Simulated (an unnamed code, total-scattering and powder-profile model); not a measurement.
# The PDF of Zn5Pb

Space group P-6m2 (no. 187), a = 3.0626 Å, c = 13.1534 Å.

| site | atom | x | y | z |
| --- | --- | --- | --- | --- |
| 1a | Pb | 0 | 0 | 0 |
| 2i | Zn | 2/3 | 1/3 | 0.2049 |
| 2g | Zn | 0 | 0 | 0.3528 |
| 1f | Zn | 2/3 | 1/3 | 1/2 |

A made-up structure: cell and coordinates come from a PBEsol relaxation of a made-up starting structure.

Simulated PDF in the usual small-box form: Gaussian pair peaks weighted by bi bj/⟨b⟩² (atomic numbers for X-rays), the baseline −4πρ₀r, resolution damping and a Fourier cut at Qmax. Settings: X-ray weights (bi = Z), Uiso Pb 0.0041, Zn 0.0061 Å², Qmax 27 Å⁻¹, Qdamp 0.04 Å⁻¹, Qbroad 0.02 Å⁻¹, δ₂ 0 Å², r up to 20.0 Å.

Predict G(r) up to 20 Å.

| maximum (Å) | G (Å⁻²) | heaviest pairs near it |
| --- | --- | --- |
| 2.62 | 1.4 | Zn–Zn 2.625 Å, 4.8 per Zn on average |
| 3.08 | 9.0 | Pb–Pb 3.063 Å, 6 per Pb on average; Zn–Zn 3.063 Å, 6 per Zn on average |
| 4.02 | -0.5 | Zn–Zn 4.034 Å, 4.8 per Zn on average |

Weights bi bj/⟨b⟩² an atom pair: Pb–Pb 4.50, Pb–Zn 1.65, Zn–Zn 0.60.

Further pairs under 3.3 Å, not among the heaviest above: Pb–Zn 3.224 Å, 6 per Pb.

Maxima of clear prominence from the shortest distance on, r in Å (G in Å⁻²): 2.62 (1.4), 3.08 (9.0), 4.02 (-0.5), 4.46 (-0.1), 5.36 (6.3), 6.13 (1.8), 6.93 (2.1), 7.56 (1.2), 8.10 (8.7), 9.18 (5.0), 9.71 (1.4), 10.10 (1.6), 10.59 (0.3), 11.05 (4.4), 11.81 (3.9), 12.26 (0.8), 12.59 (0.0), 13.01 (0.6), 13.44 (0.3), 14.05 (8.5), 14.45 (1.9), 15.44 (3.3), 15.94 (2.1), 17.06 (5.3), 18.02 (1.0), 18.71 (5.2), 19.16 (3.2), 19.60 (-1.2).

r in Å, G in Å⁻²: 0.90 -0.6, 1.05 -0.7, 1.20 -0.9, 1.35 -0.9, 1.50 -1.1, 1.65 -1.2, 1.80 -1.2, 1.95 -1.4, 2.10 -1.5, 2.25 -1.5, 2.40 -1.3, 2.55 0.8, 2.70 0.8, 2.85 -0.7, 3.00 6.3, 3.15 7.6, 3.30 1.2, 3.45 -2.1, 3.60 -2.4, 3.75 -2.3, 3.90 -1.2, 4.05 -0.5, 4.20 -2.1, 4.35 -1.1, 4.50 -0.3, 4.65 -1.9, 4.80 -1.7, 4.95 1.1, 5.10 1.2, 5.25 3.8, 5.40 5.9, 5.55 2.5, 5.70 -2.1, 5.85 -3.7, 6.00 -1.3, 6.15 1.6, 6.30 -2.7, 6.45 -2.8, 6.60 -0.2, 6.75 0.8, 6.90 2.0, 7.05 0.9, 7.20 -1.4, 7.35 -0.7, 7.50 0.9, 7.65 0.5, 7.80 -2.1, 7.95 1.0, 8.10 8.7, 8.25 0.7, 8.40 -4.3, 8.55 -4.1, 8.70 -3.8, 8.85 -3.3, 9.00 1.5, 9.15 4.9, 9.30 3.5, 9.45 -1.1, 9.60 -0.4, 9.75 1.1, 9.90 -1.1, 10.05 1.3, 10.20 0.7, 10.35 -2.3, 10.50 -1.1, 10.65 -0.4, 10.80 -3.8, 10.95 1.2, 11.10 3.5, 11.25 -2.2, 11.40 -0.7, 11.55 -0.3, 11.70 2.4, 11.85 3.7, 12.00 0.2, 12.15 -0.8, 12.30 0.4, 12.45 -1.9, 12.60 0.0, 12.75 -2.5, 12.90 -1.3, 13.05 0.3, 13.20 -2.1, 13.35 -0.2, 13.50 0.1, 13.65 -2.0, 13.80 -2.8, 13.95 5.3, 14.10 7.6, 14.25 1.8, 14.40 1.6, 14.55 0.8, 14.70 -1.6, 14.85 -2.5, 15.00 -4.1, 15.15 -5.0, 15.30 -0.1, 15.45 3.3, 15.60 -0.1, 15.75 -1.1, 15.90 1.9, 16.05 1.3, 16.20 1.2, 16.35 -0.3, 16.50 -0.6, 16.65 -1.9, 16.80 0.8, 16.95 4.1, 17.10 5.0, 17.25 -1.1

Partial contributions at the maxima (each with its share of the baseline):

| r (Å) | Pb-Pb | Pb-Zn | Zn-Zn |
| --- | --- | --- | --- |
| 2.60 | -0.3 | -0.8 | 2.4 |
| 3.10 | 5.6 | 0.9 | 2.4 |
| 4.00 | -0.3 | -1.3 | 1.2 |
| 4.45 | -0.4 | 1.6 | -1.3 |
| 5.35 | 2.7 | 3.0 | 0.5 |
| 6.15 | 2.5 | -1.9 | 1.1 |
| 6.95 | -0.6 | 4.2 | -1.5 |
| 7.55 | -0.6 | 1.8 | 0.0 |
| 8.10 | 3.8 | 2.8 | 2.0 |
| 9.20 | 1.2 | 3.8 | 0.0 |
| 9.70 | -0.8 | 0.5 | 1.6 |
| 10.10 | -0.8 | 2.8 | -0.4 |

Cost of the run (unnamed code, cell relaxation, PBEsol, Zn5Pb, 6 atoms, k-mesh 10×10×2, cutoff 420 eV): 40 s of wall time on 4 threads of Arm Neoverse V1, shared host.

[A formula made up here can match a known compound.]
